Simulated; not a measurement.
# Surface bands of Ti(0001), 15 layers

Aim: the slab bands of Ti(0001), 15 layers, with their weight on the outer layers.

Main program and level: unnamed code; plane-wave DFT, PBE, built-in PAW.

## Step 1: The starting structure

The cell holds 15 atoms: 15 Ti. Its edges and angles: a = 2.950 Å, b = 2.950 Å, c = 50.792 Å, α = 90.0°, β = 90.0°, γ = 60.0°. Vacuum lies along c.

## Step 2: Relaxing the slab

The structure is relaxed first, because levels and dipoles at a surface follow the positions of the outer atoms.

The input, input.yaml:

```yaml
crystal:
  lattice:
    - [2.95, 0.0, 0.0]
    - [1.475, 2.5547749412, 0.0]
    - [0.0, 0.0, 50.7922]
  atoms:
    - { symbol: Ti, position: [0.0, 0.0, 0.1771925611] }
    - { symbol: Ti, position: [0.6666666667, 0.6666666667, 0.2233079095] }
    - { symbol: Ti, position: [0.0, 0.0, 0.2694232579] }
    - { symbol: Ti, position: [0.6666666667, 0.6666666667, 0.3155386063] }
    - { symbol: Ti, position: [0.0, 0.0, 0.3616539547] }
    - { symbol: Ti, position: [0.6666666667, 0.6666666667, 0.4077693032] }
    - { symbol: Ti, position: [0.0, 0.0, 0.4538846516] }
    - { symbol: Ti, position: [0.6666666667, 0.6666666667, 0.5] }
    - { symbol: Ti, position: [0.0, 0.0, 0.5461153484] }
    - { symbol: Ti, position: [0.6666666667, 0.6666666667, 0.5922306968] }
    - { symbol: Ti, position: [0.0, 0.0, 0.6383460453] }
    - { symbol: Ti, position: [0.6666666667, 0.6666666667, 0.6844613937] }
    - { symbol: Ti, position: [0.0, 0.0, 0.7305767421] }
    - { symbol: Ti, position: [0.6666666667, 0.6666666667, 0.7766920905] }
    - { symbol: Ti, position: [0.0, 0.0, 0.8228074389] }
kpoints:
  mp_grid: { grid: [18, 18, 1] }
hamiltonian:
  xc: pbe
scf:
  occupations: { method: fermi_dirac, width: 0.1 }
  convergence: { dr2_threshold: 1.0e-08 }
efield:
  axis: 3
  dipole_correction: true
  ramp_position: 0.97
  ramp_width: 0.06
relax:
  f_tol: 0.01
  max_steps: 60
  constraints: [{ sites: [3, 4, 5, 6, 7, 8, 9, 10, 11] }]
output:
  write_potential: true
  write_density: true
  volumetric_format: npy
```

Launch:

```console
> dft run input.yaml --threads 4 --pin off --max-ram 6144MiB --backend cpu --events-out ev --progress --plain --runs-dir out
```

Numbers of over 12 decimals in the logs are rounded to 6 here.

The program printed:

```text
Engine: dft, aarch64-unknown-linux-gnu
Pseudopotentials: kind: paw
Pseudopotential: Ti, paw, valence charge 12, recommended cutoff 420 eV (normal), Ti.paw
Functional definition: PBE
  parameter kappa = 0.804
  parameter beta = 0.066725
  exchange = pbe_x(kappa = kappa, mu = beta*pi^2/3)
  correlation = pbe_c(beta = beta)
Crystal: 15 atoms, lattice volume = 382.800 Å³
Basis set: ecut = 420 eV, 7345 PW (Γ), exchange–correlation on 40×40×720 points (8 copies of the dense FFT grid, shifted against one another)
Bands: 108, of which v1, the nominal top of the filled ones, is band 90 counted from 1 (89 counted from 0)
Symmetry: 6 space group operations
k-points: 37 of 324 (time reversal used)
Non-local potential: Ti, projectors of the file, l = 0: 3, l = 1: 2, l = 2: 3, l = 3: 1
PAW form: soft (Blöchl's): semilocal exchange-correlation on the pseudo side does not see the compensation charge
PAW one-centre angular grid: Ti, 590 points (default); XC on 64 Gauss nodes
Initial density: superposition of atomic densities (neutral atoms: chi_scale 0, normalization atom), corrected by the library's trained network
Initial wavefunctions: pseudopotential atomic-orbital guess
Functional: x = pbe(κ = 0.804, μ = 0.219515), c = pbe(β = 0.066725)
SCF iter   1: F=—  HF=-37493.431675 eV  |F-HF|=—  |Δ(HF+E_count)|=         —  Δρ=1.13e-2  dr2=3.53e1  ethr=1.77e-3  p=0.000 e·Å  D=2.45e-13 V/Å  ΔV_dip=-0.00 eV  dr2_dipole=1.73e-6  V_vac-E_F(+/−)=4.20/4.20 eV  ⟨swp⟩=9.2  Hψ=18377  notcnv=0
efield: sawtooth ramp at fractional position 0.9700 (set: `efield.ramp_position`, or a place that a band, a saddle search or an elastic batch's reference lends), width 0.0600; the density the first Hamiltonian is built on has a dipole p = 0.000 e·Å; the dipole correction subtracts the counter field D = 2.45e-13 V/Å, which shifts the + side's vacuum level by -0.00 eV against the − side's; the planar-averaged density in the ramp window peaks in size at 8.2e-5 e/Å³
preconditioner: auto → LDOS  [metal: Δε(μ)=0.006 eV  Ē_g=2.261 eV  σ=0.100 eV  W_gap=0.02  n_scr=38 (ndim 8)  ℏωp=14.7 eV  f_vac=0.283  D(μ)=21.68/eV (n_scr^D=248)  β→1.0]
SCF iter   2: F=—  HF=-37493.343429 eV  |F-HF|=—  |Δ(HF+E_count)|=   8.82e-2  Δρ=2.31e-3  dr2=2.34e-1  ethr=1.77e-3  p=0.000 e·Å  D=2.93e-6 V/Å  ΔV_dip=-0.00 eV  dr2_dipole=9.45e-6  V_vac-E_F(+/−)=4.36/4.36 eV  ⟨swp⟩=1.3  Hψ=4635  notcnv=0
SCF iter   3: F=—  HF=-37493.341182 eV  |F-HF|=—  |Δ(HF+E_count)|=   2.25e-3  Δρ=7.02e-4  dr2=7.26e-3  ethr=1.30e-4  p=0.000 e·Å  D=3.69e-6 V/Å  ΔV_dip=-0.00 eV  dr2_dipole=1.37e-8  V_vac-E_F(+/−)=4.38/4.38 eV  ⟨swp⟩=1.8  Hψ=4541  notcnv=0
SCF iter   4: F=—  HF=-37493.340708 eV  |F-HF|=—  |Δ(HF+E_count)|=   4.74e-4  Δρ=1.36e-4  dr2=2.68e-4  ethr=4.03e-6  p=0.000 e·Å  D=1.90e-6 V/Å  ΔV_dip=-0.00 eV  dr2_dipole=1.08e-9  V_vac-E_F(+/−)=4.40/4.40 eV  ⟨swp⟩=2.5  Hψ=5851  notcnv=0
SCF iter   5: F=—  HF=-37493.340757 eV  |F-HF|=—  |Δ(HF+E_count)|=   4.88e-5  Δρ=5.72e-5  dr2=2.77e-5  ethr=1.49e-7  p=0.000 e·Å  D=6.63e-7 V/Å  ΔV_dip=-0.00 eV  dr2_dipole=2.08e-9  V_vac-E_F(+/−)=4.40/4.40 eV  ⟨swp⟩=3.3  Hψ=5791  notcnv=0
SCF iter   6: F=—  HF=-37493.340783 eV  |F-HF|=—  |Δ(HF+E_count)|=   2.60e-5  Δρ=1.82e-5  dr2=8.22e-6  ethr=1.54e-8  p=0.000 e·Å  D=3.58e-7 V/Å  ΔV_dip=-0.00 eV  dr2_dipole=1.20e-11  V_vac-E_F(+/−)=4.41/4.41 eV  ⟨swp⟩=2.7  Hψ=6269  notcnv=0
SCF iter   7: F=—  HF=-37493.340874 eV  |F-HF|=—  |Δ(HF+E_count)|=   9.12e-5  Δρ=6.46e-6  dr2=4.78e-7  ethr=4.57e-9  p=0.000 e·Å  D=1.92e-7 V/Å  ΔV_dip=-0.00 eV  dr2_dipole=2.35e-12  V_vac-E_F(+/−)=4.41/4.41 eV  ⟨swp⟩=1.9  Hψ=4565  notcnv=0
SCF iter   8: F=—  HF=-37493.340874 eV  |F-HF|=—  |Δ(HF+E_count)|=   1.57e-7  Δρ=2.65e-6  dr2=4.92e-8  ethr=2.65e-10  p=0.000 e·Å  D=7.41e-8 V/Å  ΔV_dip=-0.00 eV  dr2_dipole=4.45e-13  V_vac-E_F(+/−)=4.41/4.41 eV  ⟨swp⟩=3.5  Hψ=7797  notcnv=0
SCF iter   9: F=-37493.340874 eV  HF=-37493.340874 eV  |F-HF|=2.57e-9  |Δ(HF+E_count)|=   1.37e-8  Δρ=8.47e-7  dr2=7.65e-9  ethr=5.56e-12  p=0.000 e·Å  D=3.28e-8 V/Å  ΔV_dip=-0.00 eV  dr2_dipole=3.50e-13  V_vac-E_F(+/−)=4.41/4.41 eV  ⟨swp⟩=10.8  Hψ=28385  notcnv=0
SCF 1 converged in 9 iterations: F = -37493.340874 eV  dr2 = 7.65e-9
  greatest PAW one-centre occupation: 0.999 electrons in one spin orbital (limit 2), on the Ti atom at site 2 (counted from 0), in its partial waves of l = 0
relax step   1: F+E_penalty+E_count = -37493.34087433 eV  Δ(F+E_penalty+E_count) = +0.000e0 eV  max|allowed force component| = 5.475e-1 eV/Å  Δτ_max = 0.0000 Å  (9 SCF iters, accepted)
Initial density: handed on by an earlier stage of this run
Initial wavefunctions: those handed on with the density
SCF iter   1: F=—  HF=-37493.694545 eV  |F-HF|=—  |Δ(HF+E_count)|=         —  Δρ=1.42e-2  dr2=7.07e0  ethr=3.10e-3  p=0.000 e·Å  D=3.28e-8 V/Å  ΔV_dip=-0.00 eV  dr2_dipole=1.28e-8  V_vac-E_F(+/−)=4.44/4.44 eV  ⟨swp⟩=4.8  Hψ=8832  notcnv=0
efield: sawtooth ramp at fractional position 0.9700 (set: `efield.ramp_position`, or a place that a band, a saddle search or an elastic batch's reference lends), width 0.0600; the density the first Hamiltonian is built on has a dipole p = 0.000 e·Å; the dipole correction subtracts the counter field D = 3.28e-8 V/Å, which shifts the + side's vacuum level by -0.00 eV against the − side's; the planar-averaged density in the ramp window peaks in size at 7.7e-6 e/Å³
preconditioner: auto → LDOS  [metal: Δε(μ)=0.014 eV  Ē_g=2.294 eV  σ=0.100 eV  W_gap=0.04  n_scr=38 (ndim 8)  ℏωp=14.7 eV  f_vac=0.293  D(μ)=18.50/eV (n_scr^D=208)  β→1.0]
SCF iter   2: F=—  HF=-37493.478071 eV  |F-HF|=—  |Δ(HF+E_count)|=   2.16e-1  Δρ=5.90e-3  dr2=6.93e-1  ethr=3.10e-3  p=-0.000 e·Å  D=-2.86e-6 V/Å  ΔV_dip=0.00 eV  dr2_dipole=3.80e-7  V_vac-E_F(+/−)=4.08/4.08 eV  ⟨swp⟩=2.1  Hψ=5704  notcnv=0
SCF iter   3: F=—  HF=-37493.444898 eV  |F-HF|=—  |Δ(HF+E_count)|=   3.32e-2  Δρ=2.14e-3  dr2=8.35e-2  ethr=3.85e-4  p=-0.000 e·Å  D=-5.34e-7 V/Å  ΔV_dip=0.00 eV  dr2_dipole=7.24e-9  V_vac-E_F(+/−)=4.28/4.28 eV  ⟨swp⟩=3.0  Hψ=7027  notcnv=0
SCF iter   4: F=—  HF=-37493.436500 eV  |F-HF|=—  |Δ(HF+E_count)|=   8.40e-3  Δρ=7.40e-4  dr2=1.20e-2  ethr=4.64e-5  p=-0.000 e·Å  D=-5.83e-7 V/Å  ΔV_dip=0.00 eV  dr2_dipole=1.29e-9  V_vac-E_F(+/−)=4.28/4.28 eV  ⟨swp⟩=2.5  Hψ=6499  notcnv=0
SCF iter   5: F=—  HF=-37493.436582 eV  |F-HF|=—  |Δ(HF+E_count)|=   8.22e-5  Δρ=1.90e-4  dr2=3.35e-4  ethr=6.66e-6  p=-0.000 e·Å  D=-7.89e-7 V/Å  ΔV_dip=0.00 eV  dr2_dipole=1.24e-10  V_vac-E_F(+/−)=4.31/4.31 eV  ⟨swp⟩=2.1  Hψ=5285  notcnv=0
[...]
SCF 3 converged in 9 iterations: F = -37493.455086 eV  dr2 = 1.96e-9
relax step   3: F+E_penalty+E_count = -37493.45508643 eV  Δ(F+E_penalty+E_count) = -1.839e-2 eV  max|allowed force component| = 2.879e-2 eV/Å  Δτ_max = 0.0532 Å  (9 SCF iters, accepted)
iter 1 solved again at ethr=2.24e-4 eV; its pass at ethr=3.10e-3 eV (dr2=4.04e-1 eV) is discarded
SCF iter   1: F=—  HF=-37493.458856 eV  |F-HF|=—  |Δ(HF+E_count)|=         —  Δρ=2.11e-3  dr2=4.31e-1  ethr=2.24e-4  p=-0.000 e·Å  D=-1.83e-9 V/Å  ΔV_dip=0.00 eV  dr2_dipole=2.76e-11  V_vac-E_F(+/−)=4.38/4.38 eV  ⟨swp⟩=1.0  Hψ=9606  notcnv=0
efield: sawtooth ramp at fractional position 0.9700 (set: `efield.ramp_position`, or a place that a band, a saddle search or an elastic batch's reference lends), width 0.0600; the density the first Hamiltonian is built on has a dipole p = -0.000 e·Å; the dipole correction subtracts the counter field D = -1.83e-9 V/Å, which shifts the + side's vacuum level by +0.00 eV against the − side's; the planar-averaged density in the ramp window peaks in size at 6.1e-6 e/Å³
preconditioner: auto → LDOS  [metal: Δε(μ)=0.013 eV  Ē_g=2.280 eV  σ=0.100 eV  W_gap=0.03  n_scr=38 (ndim 8)  ℏωp=14.7 eV  f_vac=0.291  D(μ)=19.05/eV (n_scr^D=210)  β→1.0]
SCF iter   2: F=—  HF=-37493.455545 eV  |F-HF|=—  |Δ(HF+E_count)|=   3.31e-3  Δρ=5.87e-4  dr2=6.99e-3  ethr=2.24e-4  p=-0.000 e·Å  D=-9.06e-9 V/Å  ΔV_dip=0.00 eV  dr2_dipole=2.74e-11  V_vac-E_F(+/−)=4.39/4.39 eV  ⟨swp⟩=1.0  Hψ=3996  notcnv=0
SCF iter   3: F=—  HF=-37493.455454 eV  |F-HF|=—  |Δ(HF+E_count)|=   9.07e-5  Δρ=2.40e-4  dr2=7.67e-4  ethr=3.88e-6  p=-0.000 e·Å  D=-4.22e-9 V/Å  ΔV_dip=0.00 eV  dr2_dipole=1.34e-11  V_vac-E_F(+/−)=4.38/4.38 eV  ⟨swp⟩=2.1  Hψ=4534  notcnv=0
SCF iter   4: F=—  HF=-37493.455418 eV  |F-HF|=—  |Δ(HF+E_count)|=   3.63e-5  Δρ=4.03e-5  dr2=1.89e-5  ethr=4.26e-7  p=0.000 e·Å  D=2.28e-8 V/Å  ΔV_dip=-0.00 eV  dr2_dipole=1.18e-12  V_vac-E_F(+/−)=4.38/4.38 eV  ⟨swp⟩=2.4  Hψ=5290  notcnv=0
SCF iter   5: F=—  HF=-37493.455460 eV  |F-HF|=—  |Δ(HF+E_count)|=   4.21e-5  Δρ=1.89e-5  dr2=9.71e-6  ethr=1.05e-8  p=0.000 e·Å  D=2.25e-8 V/Å  ΔV_dip=-0.00 eV  dr2_dipole=1.28e-14  V_vac-E_F(+/−)=4.38/4.38 eV  ⟨swp⟩=3.2  Hψ=6428  notcnv=0
SCF iter   6: F=—  HF=-37493.455548 eV  |F-HF|=—  |Δ(HF+E_count)|=   8.83e-5  Δρ=5.88e-6  dr2=3.90e-7  ethr=5.40e-9  p=0.000 e·Å  D=1.67e-8 V/Å  ΔV_dip=-0.00 eV  dr2_dipole=2.31e-12  V_vac-E_F(+/−)=4.37/4.37 eV  ⟨swp⟩=1.5  Hψ=4105  notcnv=0
SCF iter   7: F=—  HF=-37493.455548 eV  |F-HF|=—  |Δ(HF+E_count)|=   4.68e-8  Δρ=2.36e-6  dr2=4.90e-8  ethr=2.16e-10  p=0.000 e·Å  D=4.97e-9 V/Å  ΔV_dip=-0.00 eV  dr2_dipole=5.47e-13  V_vac-E_F(+/−)=4.37/4.37 eV  ⟨swp⟩=3.2  Hψ=7180  notcnv=0
SCF iter   8: F=-37493.455548 eV  HF=-37493.455548 eV  |F-HF|=2.28e-9  |Δ(HF+E_count)|=   1.41e-8  Δρ=9.60e-7  dr2=9.33e-9  ethr=5.56e-12  p=0.000 e·Å  D=1.48e-9 V/Å  ΔV_dip=-0.00 eV  dr2_dipole=1.18e-13  V_vac-E_F(+/−)=4.37/4.37 eV  ⟨swp⟩=11.1  Hψ=28840  notcnv=0
SCF 4 converged in 8 iterations: F = -37493.455548 eV  dr2 = 9.33e-9
relax step   4: F+E_penalty+E_count = -37493.45554844 eV  Δ(F+E_penalty+E_count) = -4.620e-4 eV  max|allowed force component| = 2.623e-3 eV/Å  Δτ_max = 0.0166 Å  (8 SCF iters, accepted)
NSCF: frozen V_eff on 37 k-points
the band table was solved once a step of the walk had ended and its energy, with any forces and stress, was formed, with the checks that follow a solve (17539 applications of the Hamiltonian). They found nothing against the state; the energy, forces and stress were not computed again (output.eigenvalues in the input reference)
WARN: The output density's exchange-correlation potential varies sharply where the density is thin. Do not read a vacuum level from v_tot or v_xc, or from such a field of the output density. On a cell that repeats whose density bears no net charge and no dipole along the vacuum's axis use v_es (v_loc + v_h of the components); under efield.dipole_correction with no amplitude use v_es + v_field, which holds any externa [...]
SCF converged after 8 iterations
Free energy (F): -37493.455548 eV
Harris-Foulkes:  -37493.455548 eV  (|F-HF|=2.28e-9)
Internal energy: -37492.801352 eV  (E = F + TS)
E sigma→0 (E₀):  -37493.128450 eV
Entropy (-TS):   -0.654196 eV (-43.613 meV/atom)
Fermi energy:    7.777552 eV
Dipole field:    D = 0.000000 V/Å  (p = 0.000001 e·Å, saw-weighted, corrected)
Work function:   Φ+ = 4.3721 eV   Φ− = 4.3721 eV
Levels:          The Fermi level and band energies are counted from a zero that moves with the ramp; work functions are not
--- Per-component energies (eV) ---
  E_band       = -3366.798173
  E_kinetic    = 4080.376066
  E_local      = -333475.673488  (includes V_loc(G=0)·N_el)
  E_nonlocal   = 122.823607
  E_hartree    = 165146.720958
  E_xc         = -1458.606768
  E_vxc        = -1824.427559  (∫ρ·V_xc dr)
  E_paw        = -15713.827484  (= ΣΔE_a)
  E_vpaw       = -2563.377116  (= ΣTr[D̂ρ^β])
  E_aug_tail   = 0.001815  (compensation charges beyond the density's cutoff)
  E_efield     = 0.000000  (sawtooth field / dipole correction)
  E_vefield    = 0.000000  (∫n·V_field dr)
  E_ewald      = 143805.383940
  E_smearing   = -0.654196  (= −TS)
  E_closure    = -0.000000  (closes the sum)
  Σ components = -37493.455548   (vs F -37493.455548, Δ=0.00e0)
--- Forces (eV/Å), atoms counted from 1 ---
  atom   1  Ti     0.00000000    -0.00000000     0.00262302
  atom   2  Ti     0.00000000     0.00000000     0.00259330
  atom   3  Ti     0.00000000    -0.00000000    -0.00223814
  atom   4  Ti     0.00000000     0.00000000     0.05690276
  atom   5  Ti    -0.00000000    -0.00000000     0.01863473
  atom   6  Ti    -0.00000000     0.00000000     0.00386384
  atom   7  Ti    -0.00000000    -0.00000000    -0.00352859
  atom   8  Ti     0.00000000     0.00000000     0.00000000
  atom   9  Ti    -0.00000000    -0.00000000     0.00352856
  atom  10  Ti    -0.00000000     0.00000000    -0.00386395
  atom  11  Ti     0.00000000    -0.00000000    -0.01863469
  atom  12  Ti     0.00000000     0.00000000    -0.05690288
  atom  13  Ti     0.00000000    -0.00000000     0.00223858
  atom  14  Ti    -0.00000000     0.00000000    -0.00259318
  atom  15  Ti     0.00000000    -0.00000000    -0.00262334
  max |Σ_I F_I| component: 1.75e-8 eV/Å
--- Band table (eV; the first three rows and the last of 37) ---
  k-point 0: bands = [... 86 lower, 8.3917, 8.3942, 8.3942, 8.4163, 8.4163, 8.4222, 8.4222, 8.4410, ... 14 higher]
  k-point 1: bands = [... 86 lower, 8.3381, 8.3427, 8.3478, 8.3558, 8.3759, 8.3829, 8.4067, 8.4379, ... 14 higher]
  k-point 2: bands = [... 86 lower, 8.1092, 8.1233, 8.1464, 8.1966, 8.2187, 8.3014, 8.3104, 8.4075, ... 14 higher]
  k-point 36: bands = [... 86 lower, 6.7234, 6.9973, 6.9978, 7.5788, 7.6036, 7.6150, 7.6812, 7.6864, ... 14 higher]
--- Relaxed structure (4 steps of the walk, 4 accepted, 0 SCFs on fresh bases) ---
  F+E_penalty+E_count = -37493.45554844 eV   max|allowed force component| = 2.623e-3 eV/Å
  atoms:
    - { symbol: Ti, position: [6.3253619414000134e-18, 2.530144776559995e-18, 0.180631] }
    - { symbol: Ti, position: [0.666667, 0.666667, 0.223254] }
    - { symbol: Ti, position: [1.4888099704647015e-18, 5.955239881858679e-19, 0.270233] }
    - { symbol: Ti, position: [0.666667, 0.666667, 0.315539] }
    - { symbol: Ti, position: [0.0, 0.0, 0.361654] }
    - { symbol: Ti, position: [0.666667, 0.666667, 0.4077693032] }
    - { symbol: Ti, position: [0.0, 0.0, 0.453885] }
    - { symbol: Ti, position: [0.666667, 0.666667, 0.500000] }
    - { symbol: Ti, position: [0.0, 0.0, 0.546115] }
    - { symbol: Ti, position: [0.666667, 0.666667, 0.592231] }
    - { symbol: Ti, position: [0.0, 0.0, 0.6383460453] }
    - { symbol: Ti, position: [0.666667, 0.666667, 0.6844613937] }
    - { symbol: Ti, position: [-1.4888123592608568e-18, -5.95524943704361e-19, 0.729767] }
    - { symbol: Ti, position: [0.666667, 0.666667, 0.776746] }
    - { symbol: Ti, position: [-6.325358912756282e-18, -2.53014356510253e-18, 0.819369] }
```

Elapsed: 4.6 min, on 4 threads of Arm Neoverse V1, shared host; peak memory 1.8 GiB; 18 min of CPU time.

Step by step:

| step | energy less that of the first step (eV) | largest force component (eV/Å) |
| --- | --- | --- |
| 1 | 0.0000 | 0.5475 |
| 2 | -0.0958 | 0.2747 |
| 3 | -0.1142 | 0.0288 |
| 4 | -0.1147 | 0.0026 |

Forces are held to the 6 operations that the run works with; a distortion that breaks them can't arise in this run.

The atoms that moved most (Å):

| atom | dx | dy | dz | length |
| --- | --- | --- | --- | --- |
| Ti1 | 0.000 | 0.000 | 0.175 | 0.175 |
| Ti15 | 0.000 | 0.000 | -0.175 | 0.175 |
| Ti13 | 0.000 | 0.000 | -0.041 | 0.041 |
| Ti3 | 0.000 | 0.000 | 0.041 | 0.041 |

Numbers from this step:

```
energy at zero smearing   : -37493.1285 eV
work function, upper face : 4.372 eV
```

The relaxation took 4 steps and lowered the energy by 0.11 eV; the largest force on the free atoms ends at 0.0026 eV/Å.

The work function of the upper face is 4.37 eV.

[end of part 1 of 2]

[Logs are printed without paths, hosts, clocks, repeated set-up lines and the standing remarks that a program may print on its own settings, such as how far it seeks lower states.]

[Hosts, paths, dates, database ids (printed as entryN), source tags and the programs' standing remarks are cut or masked in the printed files.]

[Maps of the electrostatic potential energy from the program leave out the sawtooth potential of an applied field or a dipole correction, so their vacuum need not be flat; planar profiles and work functions include it.]
